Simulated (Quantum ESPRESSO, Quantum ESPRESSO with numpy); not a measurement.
## KMgBr3 (invented, perovskite type): Seebeck coefficient, 600 K against p-type doping, fitted and tested on a withheld row

System: KMgBr3 (invented, perovskite type), 1 K, 1 Mg and 3 Br in the cell, space group Pm-3m. Cell as run: a = 5.354, b = 5.354, c = 5.354 Å, angles 90.0, 90.0, 90.0°, 5 atoms. From the study “Band extrema and thermoelectric coefficients of KMgBr3 (invented, perovskite type)”.

Method: DFT PBE, scalar-relativistic, plane waves, GBRV ultrasoft pseudopotentials (Quantum ESPRESSO 7.5). Settings shared by all rows: cutoff 45 Ry. The valence top is 3-fold degenerate, so holes have several branches whose masses depend on direction. Spin–orbit coupling, left out here, would split a branch off, which lowers the hole density of states and the p-type Seebeck coefficient. Semilocal functionals usually give gaps that are too small, and light masses that are too light along with them. Spin–orbit coupling is left out, which can shift and split bands of the heavier elements. The structure was built on a prototype and is not known to exist; its stability against other structures was not tested.

Mean of the diagonal.

The table, with one value held back:

```tsv
p-type doping (cm⁻³)	Seebeck coefficient, 600 K (μV/K)
1.000e17	968.7
1.000e18	?
3.000e18	675.6
1.000e19	571.9
3.000e19	477.3
1.000e20	373.7
3.000e20	279.6
1.000e21	178.3
```

Fit the rows given and predict the Seebeck coefficient, 600 K at p-type doping = 1.000e18 cm⁻³.

**Law.** For a non-degenerate semiconductor the Seebeck coefficient moves by (k/e) ln 10 = 198 μV/K for each decade of carriers, a straight line in log10 n. Only rows with |S| over 200 μV/K (a picked bound, near the onset of degeneracy) and past any maximum of |S| are used. In symbols, S = c0 + c1 log10 n, with Seebeck coefficient, 600 K in μV/K.

**Fit.** Least squares on 6 rows: the means are 19.0718 for log10 n and 557.8 for the value; the sums about the means are Sxx = 7.65163 and Sxy = -1516.81. So c1 = Sxy/Sxx = -198.234 and c0 = 557.8 − c1 × 19.0718 = 4338.48.

```tsv
p-type doping (cm⁻³)	log10 n	computed	fit	computed − fit
1.000e17	17	968.7	968.50	0.20
3.000e18	18.477	675.6	675.71	-0.11
1.000e19	19	571.9	572.03	-0.13
3.000e19	19.477	477.3	477.48	-0.18
1.000e20	20	373.7	373.80	-0.10
3.000e20	20.477	279.6	279.24	0.36
```

The slope is -198 μV/K a decade, 100 % of the non-degenerate 198.

**Prediction.** At p-type doping = 1.000e18 cm⁻³, log10 n = 18, so the law predicts 770.27 μV/K. The computed value is 770.3 μV/K, within one unit of its last digit of the prediction. The row lies between fitted rows, so this is an interpolation. The miss is of the size of the rounding of the printed values.

Wall times in the study that this comes from, which may hold more runs than are used here (Quantum ESPRESSO's pw.x, PBE, KMgBr3, 5 atoms, cutoff 45 Ry), all on 4 MPI ranks of Intel Xeon Platinum 8488C (Sapphire Rapids), shared host:

| run | k-mesh | dense mesh | runs | wall time |
| --- | --- | --- | --- | --- |
| SCF | 4×4×4 | – | 2 | 19 to 25 s each |
| cell relaxation | 4×4×4 | – | 1 | 2.3 min |
| states at fixed density | 10×10×10 | 10×10×10 | 1 | 61 s |
| bands at fixed density | – | – | 2 | 44 s to 3 min each |

Each time is that of one step. Some steps read the files of earlier runs, which need not all be listed here.

[Launcher and loader lines and one remark on files are left out of these logs.]

[Logs are printed without paths, hosts, clocks, repeated set-up lines and the standing remarks that a program may print on its own settings, such as how far it seeks lower states.]

[Hosts, paths, dates, database ids (printed as entryN), source tags and the programs' standing remarks are cut or masked in the printed files.]
